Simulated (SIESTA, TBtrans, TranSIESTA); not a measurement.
# K chain with CO on top of one atom (relaxed at zero bias, lead layers held): electron transport, part 4 of 4

How does K chain with CO on top of one atom (relaxed at zero bias, lead layers held) carry current as the voltage rises? The current runs along the third cell vector; the first and last atoms are layers of the leads.

SIESTA 5.4.2, TranSIESTA 5.4.2 and TBtrans 5.4.2; LDA, numerical atomic orbitals (DZP), PseudoDojo norm-conserving files converted to PSML; Green functions with half-infinite leads (the session's first sound run).

So far, conductance (G₀): step 5 (T(E) at 0 V, case first run) 0.351. Also open channels of the lead: step 5 1.000.

### Step 9. Transmission and current under bias, bias -0.6 V

This step: LDA, numerical atomic orbitals (DZP), PseudoDojo norm-conserving files converted to PSML; open system by non-equilibrium Green functions (TBtrans 5.4.2).

Contents of TBT.fdf:

```
TS.Voltage -0.6 eV
%block TBT.k
  1 0 0 0.0
  0 1 0 0.0
  0 0 1 0.0
%endblock TBT.k
%block TBT.Contour.line
  from -2.0125 eV to 2.0125 eV
  delta 0.025 eV
  method mid-rule
%endblock TBT.Contour.line
TBT.T.Bulk true
TBT.DOS.Gf true
TBT.T.Eig 3
TBT.Elecs.Eta 0.0001 eV
TBT.DOS.A true
TBT.Current.Orb true
%include DEV.fdf
```

Started as:

```bash
$ OMP_NUM_THREADS=1 mpirun -n 4 tbtrans TBT.fdf > main.tbt-0.6.out
```

The program printed:

```text
[set-up: chosen lines alone; mixer, timer, moment and ruler lines and repeats of a warning are left out throughout]
                           *  WELCOME TO TBtrans  *
reinit: Reading from file TBT.fdf
reinit: System Label: DEV
tbt: Number of transport k-points = 1
tbt: Electronic temperature (reference)             =  300.0000 K
tbt: Voltage                                        =   -0.6000 Volts
tbt:           >> Electrodes <<
tbt: >> Left
tbt:   Chemical shift                               =   -0.300000 eV
tbt:   Electronic temperature                       =  300.000000 K
[...]
tbt:   Chemical shift                               =    0.300000 eV
tbt:   Electronic temperature                       =  300.000000 K
tbt:   Electrode self-energy imaginary Eta          =  0.1000E-03 eV
ts:              >> TBtrans contour <<
 Left principal cell is perfect!
 Right principal cell is perfect!
Region (7): [A]-device
  [ 3 -- 9 ]
  [ 1 -- 2 ]
  [ 3 -- 4 ]
  [ 10 -- 11 ]
  [ 8 -- 9 ]
Region (3): [TRI] device region
tbt: [memory] sum of electrode and sparse: 284.738 kB
tbt: Estimated file size of DEV.TBT.nc: 2.834 MB
[...]
Currents (ensure entire Fermi function window):
Left -> Right, V [V] / I [A]: -.600000     V / -.856414E-05 A
Left -> Right, V [V] / P [W]: -.600000     V / -.257278E-05 W
```

Elapsed: 0.66 s, on 4 MPI ranks of Arm Neoverse V2, shared host; peak memory 0.19 GiB.

One spin; bias -0.6 V; set to 0 where a lead has no channel. Transmission against energy, zero at the mean Fermi level:

| energy (eV) | transmission |
| --- | --- |
| -2.000 | 0 |
| -1.800 | 0 |
| -1.600 | 0 |
| -1.400 | 0 |
| -1.200 | 0 |
| -1.000 | 0 |
| -0.800 | 0 |
| -0.600 | 0 |
| -0.400 | 0 |
| -0.200 | 0.341 |
| 0.000 | 0.424 |
| 0.050 | 0.430 |
| 0.200 | 0.363 |
| 0.400 | 0.132 |
| 0.600 | 0.00346 |
| 0.800 | 0.264 |
| 1.000 | 0.553 |
| 1.175 | 0.631 |
| 1.200 | 0.628 |
| 1.400 | 0.161 |
| 1.600 | 0.0257 |
| 1.800 | 0.753 |
| 1.925 | 1.49 |
| 2.000 | 0.866 |

The current is -17.1 μA for both spins, so I/V is 0.368 G0. TBtrans prints one spin, half of that.

### Step 10. The open system under bias, bias -0.9 V

This step: LDA, numerical atomic orbitals (DZP), PseudoDojo norm-conserving files converted to PSML; open system by non-equilibrium Green functions (TranSIESTA 5.4.2).

The bias moves on to -0.9 V from the last converged density.

Contents of DEV.fdf:

```
SystemLabel DEV
NumberOfAtoms 11
NumberOfSpecies 3
%block ChemicalSpeciesLabel
  1 19 K
  2 6 C
  3 8 O
%endblock ChemicalSpeciesLabel
LatticeConstant 1.0 Ang
%block LatticeVectors
  9.000000 0.000000 0.000000
  0.000000 9.000000 0.000000
  0.000000 0.000000 36.900000
%endblock LatticeVectors
AtomicCoordinatesFormat Ang
%block AtomicCoordinatesAndAtomicSpecies
  4.500000 4.500000 2.050000 1
  4.500000 4.500000 6.150000 1
  4.503175 4.500000 10.253972 1
  4.521273 4.500000 14.356831 1
  4.205860 4.499999 18.449998 1
  7.061639 4.500000 18.449997 2
  8.216830 4.500001 18.449999 3
  4.521274 4.500000 22.543153 1
  4.503175 4.500000 26.646026 1
  4.500000 4.500000 30.750000 1
  4.500000 4.500000 34.850000 1
%endblock AtomicCoordinatesAndAtomicSpecies
XC.Functional LDA
XC.Authors PW92
PAO.BasisSize DZP
PAO.EnergyShift 0.01 Ry
PAO.SplitNorm 0.15
Mesh.Cutoff 300 Ry
ElectronicTemperature 300 K
Spin non-polarized
MaxSCFIterations 120
SCF.MustConverge true
SCF.DM.Tolerance 0.002
SCF.H.Tolerance 0.03 eV
TS.SCF.DM.Tolerance 0.0001
TS.SCF.H.Tolerance 3.675e-04 Ry
SCF.Mixer.Method Pulay
SCF.Mixer.Weight 0.1
SCF.Mixer.History 4
WriteMullikenPop 1
%block kgrid.MonkhorstPack
  1 0 0 0.0
  0 1 0 0.0
  0 0 5 0.0
%endblock kgrid.MonkhorstPack
%block TS.Elecs
  Left
  Right
%endblock TS.Elecs
%block TS.Elec.Left
  HS ELEC.TSHS
  DM-init bulk
  chemical-potential Left
  semi-inf-direction -A3
  electrode-position 1
  bulk true
  Eta 0.0001 eV
  Out-of-core true
  tbt.Out-of-core false
%endblock TS.Elec.Left
%block TS.Elec.Right
  HS ELEC.TSHS
  DM-init bulk
  chemical-potential Right
  semi-inf-direction +A3
  electrode-position end -1
  bulk true
  Eta 0.0001 eV
  Out-of-core true
  tbt.Out-of-core false
%endblock TS.Elec.Right
%block TS.ChemPots
  Left
  Right
%endblock TS.ChemPots
%block TS.ChemPot.Left
  mu V/2
  contour.eq
    begin
      C-Left
      T-Left
    end
%endblock TS.ChemPot.Left
%block TS.Contour.C-Left
  part circle
  from -60.0 eV + V/2 to -10 kT + V/2
  points 40
  method g-legendre
%endblock TS.Contour.C-Left
%block TS.Contour.T-Left
  part tail
  from prev to inf
  points 10
  method g-fermi
%endblock TS.Contour.T-Left
%block TS.ChemPot.Right
  mu -V/2
  contour.eq
    begin
      C-Right
      T-Right
    end
%endblock TS.ChemPot.Right
%block TS.Contour.C-Right
  part circle
  from -60.0 eV - V/2 to -10 kT - V/2
  points 40
  method g-legendre
%endblock TS.Contour.C-Right
%block TS.Contour.T-Right
  part tail
  from prev to inf
  points 10
  method g-fermi
%endblock TS.Contour.T-Right
TS.Elecs.Neglect.Principal true
TS.Contours.Eq.Pole 2.5 eV
%block TS.Contours.nEq
  neq
%endblock TS.Contours.nEq
%block TS.Contour.nEq.neq
  part line
  from -|V|/2 - 5 kT to |V|/2 + 5 kT
  delta 0.02 eV
  method mid-rule
%endblock TS.Contour.nEq.neq
SaveElectrostaticPotential true
DM.UseSaveDM true
SolutionMethod transiesta
TS.Voltage -0.9 eV
TS.SCF.dQ.Converge false
TS.Contours.nEq.Eta 0.005 eV
```

Started as:

```bash
$ OMP_NUM_THREADS=1 mpirun -n 4 siesta DEV.fdf > main.scf-0.9.out
```

The program printed:

```text
[...]
initatomlists: Number of atoms, orbitals, and projectors:     11   107   183
siesta: k-grid: Number of k-points = 3
ts: Voltage                                         =   -0.9000 Volts
Attempting to read DM, EDM from TSDE file... Succeeded...
InitMesh: MESH = 96 x 96 x 400 = 3686400
[...]
iscf     Eharris(eV)        E_KS(eV)     FreeEng(eV)     dDmax    Ef(eV) dHmax(eV)
[...]
ts-scf:   18    -9504.316426    -9504.318245    -9504.318245  0.000170 -2.461512  0.002545
ts-q:    54.753    17.735     0.250    17.735     0.199 -0.631E-01
[...]
ts-q:    54.754    17.735     0.250    17.735     0.199 -0.629E-01
ts-scf:   21    -9504.317363    -9504.317527    -9504.317527  0.000060 -2.461512  0.000335
[...]
SCF Convergence by DM+H criterion
max |DM_out - DM_in|         :     0.0000599955
max |H_out - H_in|      (eV) :     0.0003345101
     Q(TS) - Q(dev)          :    -0.0628506524
SCF cycle converged after 21 iterations
Total charge                  [Q]  :     90.93715
Excess charge                [dQ]  : -6.28507E-02
siesta:         Total =   -7924.584724
siesta:         Fermi =      -2.461512
dhscf: Vacuum level (max, mean) =    0.384853   -0.156870 eV
Job completed
```

Elapsed: 13 s, on 4 MPI ranks; peak memory 1.3 GiB.

Electrostatic, mean over the points within 1.5 Å of the atoms' projections. Table of potential energy less that at 0 V, bias -0.9 V by z:

z (Å), potential energy less that at 0 V, bias -0.9 V (eV) and a bar from the least value:
```
        0     -0.450 
        1     -0.436 #
        2     -0.426 #
        3     -0.420 #
        4     -0.419 #
        5     -0.425 #
        6     -0.439 #
        7     -0.459 
        8     -0.453 
        9     -0.403 ##
       10     -0.334 ####
       11     -0.269 ######
       12     -0.235 ########
       13     -0.259 #######
       14     -0.323 #####
       15     -0.397 ##
       16     -0.414 ##
       17     -0.253 #######
       18      0.013 ################
       19      0.168 #####################
       20      0.248 ########################
       21      0.151 ####################
       22     -0.021 ###############
       23     -0.159 ##########
       24     -0.193 #########
       25     -0.100 ############
       26      0.030 ################
       27      0.124 ####################
       28      0.166 #####################
       29      0.192 ######################
       30      0.249 ########################
       31      0.288 #########################
       32      0.323 ##########################
       33      0.357 ###########################
       34      0.387 ############################
       35      0.413 #############################
       36      0.435 ##############################
```

The open region is not held to a fixed charge; it ends 0.063 electron under neutrality, which can shift levels. Over a third of the bias falls in the electrode layers or within 2 Å of them; a longer scattering region was not tried.

### Step 11. The series together

Results by setting:

| bias (V) | excess charge of the open region (e) |
| --- | --- |
| -0.9 | -0.0629 |
| -0.6 | -0.00842 |
| -0.3 | 0.00133 |

The runs together. Table of potential energy less that at 0 V by z:

| z (Å) | -0.9 (eV) | -0.6 (eV) | -0.3 (eV) |
| --- | --- | --- | --- |
| 0 | -0.450 | -0.300 | -0.150 |
| 1 | -0.436 | -0.297 | -0.150 |
| 2 | -0.426 | -0.295 | -0.149 |
| 3 | -0.420 | -0.294 | -0.149 |
| 4 | -0.419 | -0.295 | -0.149 |
| 5 | -0.425 | -0.297 | -0.150 |
| 6 | -0.439 | -0.302 | -0.152 |
| 7 | -0.459 | -0.310 | -0.155 |
| 8 | -0.453 | -0.301 | -0.152 |
| 9 | -0.403 | -0.262 | -0.135 |
| 10 | -0.334 | -0.206 | -0.106 |
| 11 | -0.269 | -0.152 | -0.0759 |
| 12 | -0.235 | -0.117 | -0.0545 |
| 13 | -0.259 | -0.129 | -0.0567 |
| 14 | -0.323 | -0.176 | -0.0803 |
| 15 | -0.397 | -0.235 | -0.112 |
| 16 | -0.414 | -0.259 | -0.128 |
| 17 | -0.253 | -0.165 | -0.0886 |
| 18 | 0.0135 | 0.0141 | -0.00329 |
| 19 | 0.168 | 0.130 | 0.0547 |
| 20 | 0.248 | 0.232 | 0.116 |
| 21 | 0.151 | 0.234 | 0.126 |
| 22 | -0.0213 | 0.171 | 0.0981 |
| 23 | -0.159 | 0.103 | 0.0646 |
| 24 | -0.193 | 0.0714 | 0.0462 |
| 25 | -0.100 | 0.0987 | 0.0562 |
| 26 | 0.0302 | 0.161 | 0.0863 |
| 27 | 0.124 | 0.220 | 0.119 |
| 28 | 0.166 | 0.256 | 0.142 |
| 29 | 0.192 | 0.266 | 0.151 |
| 30 | 0.249 | 0.270 | 0.150 |
| 31 | 0.288 | 0.273 | 0.148 |
| 32 | 0.323 | 0.278 | 0.148 |
| 33 | 0.357 | 0.284 | 0.148 |
| 34 | 0.387 | 0.289 | 0.149 |
| 35 | 0.413 | 0.294 | 0.150 |
| 36 | 0.435 | 0.298 | 0.150 |

### Step 12. Transmission and current under bias, bias -0.9 V

This step: LDA, numerical atomic orbitals (DZP), PseudoDojo norm-conserving files converted to PSML; open system by non-equilibrium Green functions (TBtrans 5.4.2).

Edit TBT.fdf of step 9 so:

```diff
@@ -1,2 +1,2 @@
-TS.Voltage -0.6 eV
+TS.Voltage -0.9 eV
 %block TBT.k
```

Started as:

```bash
$ OMP_NUM_THREADS=1 mpirun -n 4 tbtrans TBT.fdf > main.tbt-0.9.out
```

The program printed:

```text
[set-up: chosen lines alone; mixer, timer, moment and ruler lines and repeats of a warning are left out throughout]
                           *  WELCOME TO TBtrans  *
reinit: Reading from file TBT.fdf
reinit: System Label: DEV
tbt: Number of transport k-points = 1
tbt: Electronic temperature (reference)             =  300.0000 K
tbt: Voltage                                        =   -0.9000 Volts
tbt:           >> Electrodes <<
tbt: >> Left
tbt:   Chemical shift                               =   -0.450000 eV
tbt:   Electronic temperature                       =  300.000000 K
[...]
tbt:   Chemical shift                               =    0.450000 eV
tbt:   Electronic temperature                       =  300.000000 K
tbt:   Electrode self-energy imaginary Eta          =  0.1000E-03 eV
ts:              >> TBtrans contour <<
 Left principal cell is perfect!
 Right principal cell is perfect!
Region (7): [A]-device
  [ 3 -- 9 ]
  [ 1 -- 2 ]
  [ 3 -- 4 ]
  [ 10 -- 11 ]
  [ 8 -- 9 ]
Region (3): [TRI] device region
tbt: [memory] sum of electrode and sparse: 284.738 kB
tbt: Estimated file size of DEV.TBT.nc: 2.834 MB
[...]
Currents (ensure entire Fermi function window):
Left -> Right, V [V] / I [A]: -.900000     V / -.101067E-04 A
Left -> Right, V [V] / P [W]: -.900000     V / -.557989E-05 W
```

It took 0.66 s on 4 MPI ranks; peak memory 0.2 GiB.

One spin; bias -0.9 V; set to 0 where a lead has no channel. Table of transmission by energy, zero at the mean Fermi level:

| energy (eV) | transmission |
| --- | --- |
| -2.000 | 0 |
| -1.800 | 0 |
| -1.600 | 0 |
| -1.400 | 0 |
| -1.200 | 0 |
| -1.000 | 0 |
| -0.800 | 0 |
| -0.600 | 0 |
| -0.400 | 0 |
| -0.200 | 0.0726 |
| 0.000 | 0.587 |
| 0.025 | 0.593 |
| 0.200 | 0.431 |
| 0.400 | 0.227 |
| 0.600 | 0.0327 |
| 0.800 | 0.106 |
| 1.000 | 0.373 |
| 1.075 | 0.408 |
| 1.200 | 0.249 |
| 1.375 | 0.330 |
| 1.400 | 0.316 |
| 1.600 | 0.699 |
| 1.800 | 0.837 |
| 1.875 | 0.989 |
| 2.000 | 0.764 |

The current is -20.2 μA for both spins, so I/V is 0.290 G0. TBtrans prints one spin, half of that.

### Step 13. The series together

The series side by side:

| bias (V) | current (A, both spins) |
| --- | --- |
| -0.9 | -2.02e-5 |
| -0.6 | -1.71e-5 |
| -0.3 | -8.63e-6 |

The runs together. The transmission by energy, zero at the mean Fermi level:

| energy (eV) | -0.9 | -0.6 | -0.3 |
| --- | --- | --- | --- |
| -2.000 | 0 | 0 | 0 |
| -1.800 | 0 | 0 | 0 |
| -1.600 | 0 | 0 | 0 |
| -1.400 | 0 | 0 | 0 |
| -1.200 | 0 | 0 | 0 |
| -1.000 | 0 | 0 | 0 |
| -0.800 | 0 | 0 | 0 |
| -0.600 | 0 | 0 | 0 |
| -0.500 | 0 | 0 | 0.473 |
| -0.400 | 0 | 0 | 0.326 |
| -0.200 | 0.0726 | 0.341 | 0.412 |
| 0.000 | 0.587 | 0.424 | 0.392 |
| 0.025 | 0.593 | 0.429 | 0.378 |
| 0.200 | 0.431 | 0.363 | 0.207 |
| 0.400 | 0.227 | 0.132 | 0.00941 |
| 0.600 | 0.0327 | 0.00346 | 0.143 |
| 0.800 | 0.106 | 0.264 | 0.501 |
| 1.000 | 0.373 | 0.553 | 0.703 |
| 1.075 | 0.408 | 0.606 | 0.738 |
| 1.175 | 0.346 | 0.631 | 0.763 |
| 1.200 | 0.249 | 0.628 | 0.766 |
| 1.250 | 0.147 | 0.605 | 0.767 |
| 1.375 | 0.330 | 0.128 | 0.737 |
| 1.400 | 0.316 | 0.161 | 0.720 |
| 1.600 | 0.699 | 0.0257 | 0.209 |
| 1.800 | 0.837 | 0.753 | 0.625 |
| 1.875 | 0.989 | 0.708 | 0.755 |
| 1.925 | 0.856 | 1.49 | 0.940 |
| 2.000 | 0.764 | 0.866 | 1.22 |

### Step 14. Current against voltage, case first run

This step: LDA, numerical atomic orbitals (DZP), PseudoDojo norm-conserving files converted to PSML; open system by non-equilibrium Green functions (SIESTA post-processed).

The currents of all voltages are gathered, beside the estimate that a fixed zero-bias T(E) would give.

Table of current through one cell, both spins by bias:

| bias (V) | self-consistent (μA) | from the zero-bias transmission (μA) |
| --- | --- | --- |
| 0.000 | 0 | 0 |
| -0.300 | -8.63 | -7.79 |
| -0.600 | -17.1 | -13.7 |
| -0.900 | -20.2 | -17.3 |

### Step 15. Self-consistent junction, 0 V: xc = "PBEsol"

This step: PBEsol, numerical atomic orbitals (DZP), PseudoDojo norm-conserving files converted to PSML; open system by non-equilibrium Green functions (TranSIESTA 5.4.2).

Changed here: functional PBEsol. The functional moves the levels of the channel against the Fermi level. The pseudopotentials stay those of the first functional, a mismatch that the program tolerates. The electrode was run again at this level first.

Edit DEV.fdf of step 10 so:

```diff
@@ -28,4 +28,4 @@
 %endblock AtomicCoordinatesAndAtomicSpecies
-XC.Functional LDA
-XC.Authors PW92
+XC.Functional GGA
+XC.Authors PBEsol
 PAO.BasisSize DZP
@@ -36,3 +36,3 @@
 Spin non-polarized
-MaxSCFIterations 120
+MaxSCFIterations 200
 SCF.MustConverge true
@@ -41,6 +41,6 @@
 TS.SCF.DM.Tolerance 0.0001
-TS.SCF.H.Tolerance 3.675e-04 Ry
+TS.SCF.H.Tolerance 2.205e-04 Ry
 SCF.Mixer.Method Pulay
 SCF.Mixer.Weight 0.1
-SCF.Mixer.History 4
+SCF.Mixer.History 10
 WriteMullikenPop 1
@@ -135,3 +135,3 @@
 SolutionMethod transiesta
-TS.Voltage -0.9 eV
+TS.Voltage 0 eV
 TS.SCF.dQ.Converge false
```

Started as:

```bash
$ OMP_NUM_THREADS=1 mpirun -n 4 siesta DEV.fdf > main.v0.scf0.out
```

The program printed:

```text
[...]
initatomlists: Number of atoms, orbitals, and projectors:     11   107   183
siesta: k-grid: Number of k-points = 3
ts: Voltage                                         =    0.0000 Volts
Attempting to read DM, EDM from TSDE file... Failed...
Attempting to read DM from file... Failed...
InitMesh: MESH = 96 x 96 x 400 = 3686400
[...]
iscf     Eharris(eV)        E_KS(eV)     FreeEng(eV)     dDmax    Ef(eV) dHmax(eV)
[...]
ts-scf:    7    -9522.232969    -9522.231347    -9522.231347  0.000443 -2.347068  0.003534
[...]
ts-q:    54.703    17.729     0.286    17.729     0.286  0.360E-02
ts-scf:   10    -9522.232781    -9522.231408    -9522.231408  0.000082 -2.347068  0.000526
[...]
SCF Convergence by DM+H criterion
max |DM_out - DM_in|         :     0.0000818194
max |H_out - H_in|      (eV) :     0.0005263097
     Q(TS) - Q(dev)          :     0.0036017259
SCF cycle converged after 10 iterations
Total charge                  [Q]  :     91.00360
Excess charge                [dQ]  :  3.60173E-03
siesta:         Total =   -7931.399649
siesta:         Fermi =      -2.347068
dhscf: Vacuum level (max, mean) =   -0.043385   -0.082399 eV
Job completed
```

Wall time 25 s (4 MPI ranks); peak memory 1.3 GiB.

Numbers from this step:

```
excess charge of the open region : 0.0036 e
```

The open region is not held to a fixed charge; it ends 0.0036 electron over neutrality, which is small.

### Step 16. T(E) at 0 V: xc = "PBEsol"

This step: PBEsol, numerical atomic orbitals (DZP), PseudoDojo norm-conserving files converted to PSML; open system by non-equilibrium Green functions (TBtrans 5.4.2).

Edit TBT.fdf of step 12 so:

```diff
@@ -1,2 +1,2 @@
-TS.Voltage -0.9 eV
+TS.Voltage 0 eV
 %block TBT.k
```

Started as:

```bash
$ OMP_NUM_THREADS=1 mpirun -n 4 tbtrans TBT.fdf > main.v0.tbt0.out
```

The program printed:

```text
[set-up: chosen lines alone; mixer, timer, moment and ruler lines and repeats of a warning are left out throughout]
                           *  WELCOME TO TBtrans  *
reinit: Reading from file TBT.fdf
reinit: System Label: DEV
tbt: Number of transport k-points = 1
tbt: Electronic temperature (reference)             =  300.0000 K
tbt: No applied bias
tbt:           >> Electrodes <<
tbt: >> Left
tbt:   Chemical shift                               =    0.000000 eV
tbt:   Electronic temperature                       =  300.000000 K
[...]
tbt:   Chemical shift                               =    0.000000 eV
tbt:   Electronic temperature                       =  300.000000 K
tbt:   Electrode self-energy imaginary Eta          =  0.1000E-03 eV
ts:              >> TBtrans contour <<
 Left principal cell is perfect!
 Right principal cell is perfect!
Region (7): [A]-device
  [ 3 -- 9 ]
  [ 1 -- 2 ]
  [ 3 -- 4 ]
  [ 10 -- 11 ]
  [ 8 -- 9 ]
Region (3): [TRI] device region
tbt: [memory] sum of electrode and sparse: 286.129 kB
tbt: Estimated file size of DEV.TBT.nc: 2.866 MB
[...]
Currents (ensure entire Fermi function window):
Left -> Right, V [V] / I [A]:  0.00000     V /  0.00000     A
Left -> Right, V [V] / P [W]:  0.00000     V /  0.00000     W
```

Run time: 0.67 s. Hardware: 4 MPI ranks; peak memory 0.2 GiB.

Numbers from this step:

* transmission at the Fermi level: 0.3335
* conductance: 0.3290 G₀
* thermopower: 18.23 μV/K

One spin; set to 0 where a lead has no channel. Transmission against energy, zero at the Fermi level:

energy (eV), transmission and a bar:
```
   -2.000       0.00 
   -1.800       0.00 
   -1.600       0.00 
   -1.400       0.00 
   -1.200       0.00 
   -1.000       0.00 
   -0.800       0.00 
   -0.600       0.07 #
   -0.400       0.26 ####
   -0.200       0.40 #######
   -0.150       0.41 #######
    0.000       0.33 ######
    0.200       0.12 ##
    0.400       0.00 
    0.600       0.28 #####
    0.800       0.61 ###########
    1.000       0.74 #############
    1.200       0.78 #############
    1.400       0.75 #############
    1.550       0.83 ##############
    1.600       0.69 ############
    1.800       0.81 ##############
    2.000       1.73 ##############################
```

The conductance is 0.329 G0, 6.2 % under that of the case first run. At the Fermi level one eigenchannel carries it, with T = 0.33.

### Step 17. The I-V curve, case functional PBEsol

This step: PBEsol, numerical atomic orbitals (DZP), PseudoDojo norm-conserving files converted to PSML; open system by non-equilibrium Green functions (SIESTA post-processed).

The current through one cell, both spins by bias:

| bias (V) | self-consistent (μA) | from the zero-bias transmission (μA) |
| --- | --- | --- |
| 0.000 | 0 | 0 |
| -0.300 | -8.11 | -7.33 |
| -0.600 | -16.1 | -12.9 |

### Step 18. Summary of results

```
conductance, first run                                                               : 0.351 G₀
conductance, functional PBEsol                                                       : 0.329 G₀
largest force component left on a free atom in the relaxation shown, at its settings : 0.0348 eV/Å
current at -0.9 V, first run                                                         : -20.2 μA
current at -0.6 V, functional PBEsol                                                 : -16.1 μA
```

In words: The junction conducts 0.351 G0 at zero bias and carries -20.2 μA at -0.9 V. In the case first run the junction passes 35 % of what the lead's channels allow. At -0.9 V the self-consistent current is 1.2 times what the zero-bias transmission gives. The leads are evenly spaced chains of single atoms, an idealisation: real ones can dimerise or buckle, and some carry moments. Of the session's 19 records, 5 are not shown: repeated electrode runs and relaxations, cycles of the same form as earlier ones, some side tests of settings, or summaries that rest on unsound runs.

[Logs are printed without paths, hosts, clocks, repeated set-up lines and the standing remarks that a program may print on its own settings, such as how far it seeks lower states.]

[Hosts, paths, dates, database ids (printed as entryN), source tags and the programs' standing remarks are cut or masked in the printed files.]

[The hand estimate by Mott's formula is printed only where it lies within 25 % of the full integral.]
